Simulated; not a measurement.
# Simulated STM of Rh(111)-(2x2)-Te, hcp site

Wanted: filled- and empty-state images of Rh(111)-(2x2)-Te, hcp site.

Calculated with an electronic-structure code; plane-wave DFT, PBE, built-in PAW, in the first sound run; inputs show where later runs differ.

## 1. Set-up

The cell holds 17 atoms: 16 Rh and 1 Te. Cell: a = 5.374 Å, b = 5.374 Å, c = 25.979 Å, α = 90.0°, β = 90.0°, γ = 60.0°. Vacuum lies along c.

## 2. Relaxation

The structure is relaxed first, because levels and dipoles at a surface follow the positions of the outer atoms.

input.yaml

```yaml
crystal:
  lattice:
    - [5.374011537, 0.0, 0.0]
    - [2.6870057685, 4.6540305113, 0.0]
    - [0.0, 0.0, 25.9790693009]
  atoms:
    - { symbol: Rh, position: [0.0, 0.0, 0.3271864708] }
    - { symbol: Rh, position: [0.0, 0.5, 0.3271864708] }
    - { symbol: Rh, position: [0.5, 0.0, 0.3271864708] }
    - { symbol: Rh, position: [0.5, 0.5, 0.3271864708] }
    - { symbol: Rh, position: [0.16666667, 0.16666667, 0.4116364177] }
    - { symbol: Rh, position: [0.16666667, 0.66666667, 0.4116364177] }
    - { symbol: Rh, position: [0.66666667, 0.16666667, 0.4116364177] }
    - { symbol: Rh, position: [0.66666667, 0.66666667, 0.4116364177] }
    - { symbol: Rh, position: [0.33333333, 0.33333333, 0.4960863646] }
    - { symbol: Rh, position: [0.33333333, 0.83333333, 0.4960863646] }
    - { symbol: Rh, position: [0.83333333, 0.33333333, 0.4960863646] }
    - { symbol: Rh, position: [0.83333333, 0.83333333, 0.4960863646] }
    - { symbol: Rh, position: [0.0, 0.0, 0.5805363115] }
    - { symbol: Rh, position: [0.0, 0.5, 0.5805363115] }
    - { symbol: Rh, position: [0.5, 0.0, 0.5805363115] }
    - { symbol: Rh, position: [0.5, 0.5, 0.5805363115] }
    - { symbol: Te, position: [0.3333333333, 0.3333333333, 0.6728135292] }
kpoints:
  mp_grid: { grid: [6, 6, 1] }
hamiltonian:
  xc: pbe
scf:
  occupations: { method: fermi_dirac, width: 0.1 }
  convergence: { dr2_threshold: 1.0e-08 }
efield:
  axis: 3
  dipole_correction: true
  ramp_position: 0.97
  ramp_width: 0.06
relax:
  f_tol: 0.015
  max_steps: 90
  constraints: [{ sites: [0, 1, 2, 3, 4, 5, 6, 7] }]
output:
  write_potential: true
  write_density: true
  volumetric_format: npy
```

The run is started by

```
$ dft run input.yaml --threads 4 --pin off --max-ram 12288MiB --backend cpu --events-out ev --progress --plain --runs-dir out
```

Numbers of over 12 decimals in the logs are rounded to 6 here.

The log of the run:

```text
Engine: dft, x86_64-unknown-linux-gnu
Pseudopotentials: kind: paw
Pseudopotential: Rh, paw, valence charge 17, recommended cutoff 420 eV (normal), Rh.paw
Pseudopotential: Te, paw, valence charge 16, recommended cutoff 420 eV (normal), Te.paw
Functional definition: PBE
  parameter kappa = 0.804
  parameter beta = 0.066725
  exchange = pbe_x(kappa = kappa, mu = beta*pi^2/3)
  correlation = pbe_c(beta = beta)
Crystal: 17 atoms, lattice volume = 649.758 Å³
Basis set: ecut = 420 eV, 12609 PW (Γ), exchange–correlation on 72×72×360 points (8 copies of the dense FFT grid, shifted against one another)
Bands: 173, of which v1, the nominal top of the filled ones, is band 144 counted from 1 (143 counted from 0)
Symmetry: 6 space group operations
Space group: P3m1 (ITA 156), of the structure as read, at distance tolerance 8.7e-5 Å
k-points: 7 of 36 (time reversal used)
Non-local potential: Rh, projectors of the file, l = 0: 3, l = 1: 2, l = 2: 2, l = 3: 1
Non-local potential: Te, projectors of the file, l = 0: 2, l = 1: 2, l = 2: 2, l = 3: 2
PAW form: soft (Blöchl's): semilocal exchange-correlation on the pseudo side does not see the compensation charge
PAW one-centre angular grid: Rh, 590 points (default); XC on 64 Gauss nodes
PAW one-centre angular grid: Te, 590 points (default); XC on 64 Gauss nodes
Initial density: superposition of atomic densities (neutral atoms: chi_scale 0, normalization atom), corrected by the library's trained network
Initial wavefunctions: pseudopotential atomic-orbital guess
Functional: x = pbe(κ = 0.804, μ = 0.219515), c = pbe(β = 0.066725)
SCF iter   1: F=—  HF=-109421.774289 eV  |F-HF|=—  |Δ(HF+E_count)|=         —  Δρ=7.64e-3  dr2=6.52e0  ethr=1.77e-3  p=0.133 e·Å  D=3.71e-2 V/Å  ΔV_dip=-0.96 eV  dr2_dipole=3.18e0  V_vac-E_F(+/−)=4.09/5.05 eV  ⟨swp⟩=7.9  Hψ=5342  notcnv=0  defer=33
efield: sawtooth ramp at fractional position 0.9700 (set: `efield.ramp_position`, or a place that a band, a saddle search or an elastic batch's reference lends), width 0.0600; the density the first Hamiltonian is built on has a dipole p = 0.133 e·Å; the dipole correction subtracts the counter field D = 3.71e-2 V/Å, which shifts the + side's vacuum level by -0.96 eV against the − side's; the planar-averaged density in the ramp window peaks in size at 1.4e-5 e/Å³
preconditioner: auto → LDOS  [metal: Δε(μ)=0.024 eV  Ē_g=5.478 eV  σ=0.100 eV  W_gap=0.06  n_scr=138 (ndim 8)  ℏωp=17.8 eV  f_vac=0.565  D(μ)=23.40/eV (n_scr^D=176)  β→1.0]
SCF iter   2: F=—  HF=-109421.718725 eV  |F-HF|=—  |Δ(HF+E_count)|=   5.56e-2  Δρ=2.68e-3  dr2=3.34e-1  ethr=1.77e-3  p=0.059 e·Å  D=1.64e-2 V/Å  ΔV_dip=-0.43 eV  dr2_dipole=1.62e-1  V_vac-E_F(+/−)=4.73/5.15 eV  ⟨swp⟩=2.1  Hψ=1424  notcnv=0  defer=39
SCF iter   3: F=—  HF=-109421.714013 eV  |F-HF|=—  |Δ(HF+E_count)|=   4.71e-3  Δρ=7.86e-4  dr2=6.25e-3  ethr=1.16e-4  p=0.074 e·Å  D=2.05e-2 V/Å  ΔV_dip=-0.53 eV  dr2_dipole=3.47e-4  V_vac-E_F(+/−)=4.63/5.17 eV  ⟨swp⟩=1.7  Hψ=1457  notcnv=0  defer=40
SCF iter   4: F=—  HF=-109421.712793 eV  |F-HF|=—  |Δ(HF+E_count)|=   1.22e-3  Δρ=2.16e-4  dr2=6.54e-4  ethr=2.17e-6  p=0.071 e·Å  D=1.98e-2 V/Å  ΔV_dip=-0.51 eV  dr2_dipole=6.64e-5  V_vac-E_F(+/−)=4.65/5.17 eV  ⟨swp⟩=3.4  Hψ=2375  notcnv=0  defer=40
SCF iter   5: F=—  HF=-109421.712816 eV  |F-HF|=—  |Δ(HF+E_count)|=   2.26e-5  Δρ=9.60e-5  dr2=1.12e-4  ethr=2.27e-7  p=0.070 e·Å  D=1.94e-2 V/Å  ΔV_dip=-0.50 eV  dr2_dipole=1.00e-7  V_vac-E_F(+/−)=4.66/5.16 eV  ⟨swp⟩=2.4  Hψ=1809  notcnv=0  defer=40
SCF iter   6: F=—  HF=-109421.712835 eV  |F-HF|=—  |Δ(HF+E_count)|=   1.86e-5  Δρ=3.02e-5  dr2=1.23e-5  ethr=3.88e-8  p=0.069 e·Å  D=1.93e-2 V/Å  ΔV_dip=-0.50 eV  dr2_dipole=2.29e-7  V_vac-E_F(+/−)=4.66/5.16 eV  ⟨swp⟩=2.7  Hψ=1990  notcnv=0  defer=40
SCF iter   7: F=—  HF=-109421.713525 eV  |F-HF|=—  |Δ(HF+E_count)|=   6.91e-4  Δρ=1.42e-5  dr2=2.50e-6  ethr=4.26e-9  p=0.069 e·Å  D=1.92e-2 V/Å  ΔV_dip=-0.50 eV  dr2_dipole=7.77e-8  V_vac-E_F(+/−)=4.66/5.16 eV  ⟨swp⟩=2.0  Hψ=1749  notcnv=0  defer=40
SCF iter   8: F=—  HF=-109421.713526 eV  |F-HF|=—  |Δ(HF+E_count)|=   1.03e-6  Δρ=5.70e-6  dr2=3.72e-7  ethr=8.67e-10  p=0.069 e·Å  D=1.92e-2 V/Å  ΔV_dip=-0.50 eV  dr2_dipole=1.58e-8  V_vac-E_F(+/−)=4.66/5.16 eV  ⟨swp⟩=2.0  Hψ=1632  notcnv=0  defer=40
SCF iter   9: F=—  HF=-109421.713527 eV  |F-HF|=—  |Δ(HF+E_count)|=   4.91e-7  Δρ=1.80e-6  dr2=3.68e-8  ethr=1.29e-10  p=0.069 e·Å  D=1.92e-2 V/Å  ΔV_dip=-0.50 eV  dr2_dipole=6.07e-11  V_vac-E_F(+/−)=4.66/5.16 eV  ⟨swp⟩=2.1  Hψ=1732  notcnv=0  defer=40
SCF iter  10: F=-109421.713527 eV  HF=-109421.713527 eV  |F-HF|=4.36e-8  |Δ(HF+E_count)|=   7.68e-8  Δρ=6.86e-7  dr2=3.03e-9  ethr=3.47e-12  p=0.069 e·Å  D=1.92e-2 V/Å  ΔV_dip=-0.50 eV  dr2_dipole=1.10e-11  V_vac-E_F(+/−)=4.66/5.16 eV  ⟨swp⟩=9.4  Hψ=8185  notcnv=0
SCF 1 converged in 10 iterations: F = -109421.713527 eV  dr2 = 3.03e-9
  greatest PAW one-centre occupation: 1.000 electrons in one spin orbital (limit 2), on the Rh atom at site 11 (counted from 0), in its partial waves of l = 0
relax step   1: F+E_penalty+E_count = -109421.71352686 eV  Δ(F+E_penalty+E_count) = +0.000e0 eV  max|allowed force component| = 2.661e0 eV/Å  Δτ_max = 0.0000 Å  (10 SCF iters, accepted)
Initial density: handed on by an earlier stage of this run
Initial wavefunctions: those handed on with the density
iter 1 solved again at ethr=1.44e-4 eV; its pass at ethr=3.10e-3 eV (dr2=4.14e-1 eV) is discarded
SCF iter   1: F=—  HF=-109422.252222 eV  |F-HF|=—  |Δ(HF+E_count)|=         —  Δρ=5.81e-3  dr2=4.84e-1  ethr=1.44e-4  p=0.069 e·Å  D=1.92e-2 V/Å  ΔV_dip=-0.50 eV  dr2_dipole=4.58e-3  V_vac-E_F(+/−)=4.67/5.17 eV  ⟨swp⟩=1.6  Hψ=4025  notcnv=0  defer=39
efield: sawtooth ramp at fractional position 0.9700 (set: `efield.ramp_position`, or a place that a band, a saddle search or an elastic batch's reference lends), width 0.0600; the density the first Hamiltonian is built on has a dipole p = 0.069 e·Å; the dipole correction subtracts the counter field D = 1.92e-2 V/Å, which shifts the + side's vacuum level by -0.50 eV against the − side's; the planar-averaged density in the ramp window peaks in size at 4.6e-6 e/Å³
eigensolver tolerance schedule calibrated: the retry pair's looser diagonalisation under-reported the residual by θ = 0.14 (0.11/decade); ethr = c·dr2/N_el runs at the constant in force after the calibration composes with the one it found (an armed cap, an earlier calibration), c = 8.6e-2
[...]
relax step   5: F+E_penalty+E_count = -109422.30531557 eV  Δ(F+E_penalty+E_count) = -3.464e-4 eV  max|allowed force component| = 1.998e-2 eV/Å  Δτ_max = 0.0090 Å  (8 SCF iters, accepted)
SCF iter   1: F=—  HF=-109422.304746 eV  |F-HF|=—  |Δ(HF+E_count)|=         —  Δρ=3.25e-4  dr2=1.78e-3  ethr=6.41e-6  p=0.105 e·Å  D=2.92e-2 V/Å  ΔV_dip=-0.76 eV  dr2_dipole=5.40e-4  V_vac-E_F(+/−)=4.40/5.16 eV  ⟨swp⟩=2.0  Hψ=2113  notcnv=0  defer=42
efield: sawtooth ramp at fractional position 0.9700 (set: `efield.ramp_position`, or a place that a band, a saddle search or an elastic batch's reference lends), width 0.0600; the density the first Hamiltonian is built on has a dipole p = 0.105 e·Å; the dipole correction subtracts the counter field D = 2.92e-2 V/Å, which shifts the + side's vacuum level by -0.76 eV against the − side's; the planar-averaged density in the ramp window peaks in size at 1.9e-6 e/Å³
preconditioner: auto → LDOS  [metal: Δε(μ)=0.028 eV  Ē_g=5.574 eV  σ=0.100 eV  W_gap=0.07  n_scr=138 (ndim 8)  ℏωp=17.8 eV  f_vac=0.572  D(μ)=24.09/eV (n_scr^D=188)  β→1.0]
SCF iter   2: F=—  HF=-109422.304707 eV  |F-HF|=—  |Δ(HF+E_count)|=   3.89e-5  Δρ=1.34e-4  dr2=9.58e-5  ethr=6.18e-7  p=0.105 e·Å  D=2.93e-2 V/Å  ΔV_dip=-0.76 eV  dr2_dipole=6.70e-6  V_vac-E_F(+/−)=4.40/5.16 eV  ⟨swp⟩=1.6  Hψ=1410  notcnv=0  defer=42
SCF iter   3: F=—  HF=-109422.304647 eV  |F-HF|=—  |Δ(HF+E_count)|=   5.98e-5  Δρ=7.38e-5  dr2=5.80e-5  ethr=3.32e-8  p=0.105 e·Å  D=2.92e-2 V/Å  ΔV_dip=-0.76 eV  dr2_dipole=9.05e-6  V_vac-E_F(+/−)=4.40/5.16 eV  ⟨swp⟩=3.0  Hψ=2426  notcnv=0  defer=42
SCF iter   4: F=—  HF=-109422.304629 eV  |F-HF|=—  |Δ(HF+E_count)|=   1.83e-5  Δρ=1.25e-5  dr2=2.42e-6  ethr=2.01e-8  p=0.105 e·Å  D=2.93e-2 V/Å  ΔV_dip=-0.76 eV  dr2_dipole=5.14e-8  V_vac-E_F(+/−)=4.40/5.16 eV  ⟨swp⟩=2.0  Hψ=1738  notcnv=0  defer=42
SCF iter   5: F=—  HF=-109422.305410 eV  |F-HF|=—  |Δ(HF+E_count)|=   7.81e-4  Δρ=4.85e-6  dr2=3.13e-7  ethr=8.42e-10  p=0.105 e·Å  D=2.93e-2 V/Å  ΔV_dip=-0.76 eV  dr2_dipole=8.73e-9  V_vac-E_F(+/−)=4.40/5.16 eV  ⟨swp⟩=3.0  Hψ=2164  notcnv=0  defer=42
SCF iter   6: F=—  HF=-109422.305410 eV  |F-HF|=—  |Δ(HF+E_count)|=   3.78e-7  Δρ=1.92e-6  dr2=4.02e-8  ethr=1.09e-10  p=0.105 e·Å  D=2.93e-2 V/Å  ΔV_dip=-0.76 eV  dr2_dipole=2.27e-10  V_vac-E_F(+/−)=4.40/5.16 eV  ⟨swp⟩=2.1  Hψ=1828  notcnv=0  defer=42
SCF iter   7: F=-109422.305410 eV  HF=-109422.305410 eV  |F-HF|=2.47e-8  |Δ(HF+E_count)|=   4.19e-8  Δρ=7.39e-7  dr2=4.47e-9  ethr=3.47e-12  p=0.105 e·Å  D=2.93e-2 V/Å  ΔV_dip=-0.76 eV  dr2_dipole=4.07e-12  V_vac-E_F(+/−)=4.40/5.16 eV  ⟨swp⟩=9.7  Hψ=8155  notcnv=0
SCF 6 converged in 7 iterations: F = -109422.305410 eV  dr2 = 4.47e-9
relax step   6: F+E_penalty+E_count = -109422.30541024 eV  Δ(F+E_penalty+E_count) = -9.467e-5 eV  max|allowed force component| = 1.858e-3 eV/Å  Δτ_max = 0.0035 Å  (7 SCF iters, accepted)
NSCF: frozen V_eff on 7 k-points
the band table was solved once a step of the walk had ended and its energy, with any forces and stress, was formed, with the checks that follow a solve (5526 applications of the Hamiltonian). They found nothing against the state; the energy, forces and stress were not computed again (output.eigenvalues in the input reference)
WARN: The output density's exchange-correlation potential varies sharply where the density is thin. Do not read a vacuum level from v_tot or v_xc, or from such a field of the output density. On a cell that repeats whose density bears no net charge and no dipole along the vacuum's axis use v_es (v_loc + v_h of the components); under efield.dipole_correction with no amplitude use v_es + v_field, which holds any externa [...]
SCF converged after 7 iterations
Free energy (F): -109422.305410 eV
Harris-Foulkes:  -109422.305410 eV  (|F-HF|=2.47e-8)
Internal energy: -109421.495122 eV  (E = F + TS)
E sigma→0 (E₀):  -109421.900266 eV
Entropy (-TS):   -0.810289 eV (-47.664 meV/atom)
Fermi energy:    5.100288 eV
Dipole field:    D = 0.029255 V/Å  (p = 0.105047 e·Å, saw-weighted, corrected)
Work function:   Φ+ = 4.4016 eV   Φ− = 5.1616 eV
Levels:          The Fermi level and band energies are counted from a zero that moves with the ramp; work functions are not
--- Per-component energies (eV) ---
  E_band       = -6327.385891
  E_kinetic    = 9345.470536
  E_local      = -557658.406074  (includes V_loc(G=0)·N_el)
  E_nonlocal   = 5373.069850
  E_hartree    = 272939.242769
  E_xc         = -3666.410422
  E_vxc        = -4549.646510  (∫ρ·V_xc dr)
  E_paw        = -62056.995020  (= ΣΔE_a)
  E_vpaw       = -4723.877493  (= ΣTr[D̂ρ^β])
  E_aug_tail   = 0.013477  (compensation charges beyond the density's cutoff)
  E_efield     = 0.001537  (sawtooth field / dipole correction)
  E_vefield    = 7.506609  (∫n·V_field dr)
  E_ewald      = 226302.518226
  E_smearing   = -0.810289  (= −TS)
  E_closure    = -0.000000  (closes the sum)
  Σ components = -109422.305410   (vs F -109422.305410, Δ=0.00e0)
--- Forces (eV/Å), atoms counted from 1 ---
  atom   1  Rh     0.00000000     0.00000000     0.07330734
  atom   2  Rh     0.05005842    -0.02890124     0.07932986
  atom   3  Rh     0.00000000     0.05780248     0.07932986
  atom   4  Rh    -0.05005842    -0.02890124     0.07932986
  atom   5  Rh     0.03168767     0.01829488    -0.14507920
  atom   6  Rh    -0.00000000    -0.03658976    -0.14507920
  atom   7  Rh    -0.03168767     0.01829488    -0.14507920
  atom   8  Rh     0.00000000    -0.00000000     0.12376642
  atom   9  Rh    -0.00000000     0.00000000     0.00035770
  atom  10  Rh     0.00076123    -0.00043950     0.00088752
  atom  11  Rh     0.00000000     0.00087900     0.00088752
  atom  12  Rh    -0.00076123    -0.00043950     0.00088752
  atom  13  Rh     0.00000000    -0.00000000    -0.00185758
  atom  14  Rh    -0.00092892     0.00053631    -0.00032108
  atom  15  Rh    -0.00000000    -0.00107262    -0.00032108
  atom  16  Rh     0.00092892     0.00053631    -0.00032108
  atom  17  Te    -0.00000000     0.00000000     0.00004070
  max |Σ_I F_I| component: 6.59e-5 eV/Å
--- Band table (eV; the first three rows and the last of 7) ---
  k-point 0: bands = [... 140 lower, 5.5298, 5.5298, 5.7254, 5.7323, 5.7323, 5.7693, 5.8673, 5.8673, ... 25 higher]
  k-point 1: bands = [... 140 lower, 5.2906, 5.3332, 5.4618, 5.4739, 5.4775, 5.5346, 5.6105, 5.6426, ... 25 higher]
  k-point 2: bands = [... 140 lower, 4.7806, 4.8263, 4.8872, 4.9794, 5.0125, 5.1011, 5.1220, 5.1923, ... 25 higher]
  k-point 6: bands = [... 140 lower, 4.7665, 4.8186, 4.8485, 4.8759, 5.0508, 5.1352, 5.1805, 5.2232, ... 25 higher]
--- Relaxed structure (6 steps of the walk, 6 accepted, 0 SCFs on fresh bases) ---
  F+E_penalty+E_count = -109422.30541024 eV   max|allowed force component| = 1.858e-3 eV/Å
  atoms:
    - { symbol: Rh, position: [1.5238355240040247e-17, 1.5238355240040244e-17, 0.3271864708] }
    - { symbol: Rh, position: [0.0, 0.5, 0.3271864708] }
    - { symbol: Rh, position: [0.5, 1.5238355240040244e-17, 0.3271864708] }
    - { symbol: Rh, position: [0.500000, 0.5, 0.3271864708] }
    - { symbol: Rh, position: [0.166667, 0.166667, 0.4116364177] }
    - { symbol: Rh, position: [0.166667, 0.666667, 0.4116364177] }
    - { symbol: Rh, position: [0.666667, 0.166667, 0.4116364177] }
    - { symbol: Rh, position: [0.666667, 0.666667, 0.4116364177] }
    - { symbol: Rh, position: [0.333333, 0.333333, 0.496293] }
    - { symbol: Rh, position: [0.332429, 0.833785, 0.496485] }
    - { symbol: Rh, position: [0.833785, 0.332429, 0.496485] }
    - { symbol: Rh, position: [0.833785, 0.833785, 0.496485] }
    - { symbol: Rh, position: [1.432107468756598e-17, 1.5238355240040244e-17, 0.579056] }
    - { symbol: Rh, position: [-0.00726671, 0.503633, 0.582651] }
    - { symbol: Rh, position: [0.503633, -0.00726671, 0.582651] }
    - { symbol: Rh, position: [0.503633, 0.503633, 0.582651] }
    - { symbol: Te, position: [0.333333, 0.333333, 0.660640] }
```

It took 87 s on 4 threads of Intel Xeon Platinum 8488C (Sapphire Rapids), shared host; peak memory 2.6 GiB; 5.6 min of CPU time.

Step by step:

| step | energy less that of the first step (eV) | largest force component (eV/Å) |
| --- | --- | --- |
| 1 | 0.0000 | 2.6607 |
| 2 | -0.5051 | 1.1592 |
| 3 | -0.5588 | 0.9958 |
| 4 | -0.5914 | 0.0447 |
| 5 | -0.5918 | 0.0200 |
| 6 | -0.5919 | 0.0019 |

Forces are held to the 6 operations that the run works with; a distortion that breaks them can't arise in this run.

The atoms that moved most (Å):

| atom | dx | dy | dz | length |
| --- | --- | --- | --- | --- |
| Te17 | 0.000 | 0.000 | -0.316 | 0.316 |
| Rh14 | -0.029 | 0.017 | 0.055 | 0.065 |
| Rh16 | 0.029 | 0.017 | 0.055 | 0.065 |
| Rh15 | 0.000 | -0.034 | 0.055 | 0.065 |
| Rh13 | 0.000 | 0.000 | -0.038 | 0.038 |
| Rh12 | 0.004 | 0.002 | 0.010 | 0.011 |
| Rh11 | 0.000 | -0.004 | 0.010 | 0.011 |
| Rh10 | -0.004 | 0.002 | 0.010 | 0.011 |

Numbers from this step:

| Item | Value |
| --- | --- |
| energy at zero smearing | -109421.9003 eV |
| work function, upper face | 4.402 eV |
| work function, lower face | 5.162 eV |
| dipole along the normal | 0.1050 e·Å |
| step between the vacuum levels | -0.7600 eV |

The relaxation took 6 steps and lowered the energy by 0.59 eV; the largest force on the free atoms ends at 0.0019 eV/Å.

The work function of the upper face is 4.40 eV.

[end of part 1 of 3]

[Logs are printed without paths, hosts, clocks, repeated set-up lines and the standing remarks that a program may print on its own settings, such as how far it seeks lower states.]

[Hosts, paths, dates, database ids (printed as entryN), source tags and the programs' standing remarks are cut or masked in the printed files.]
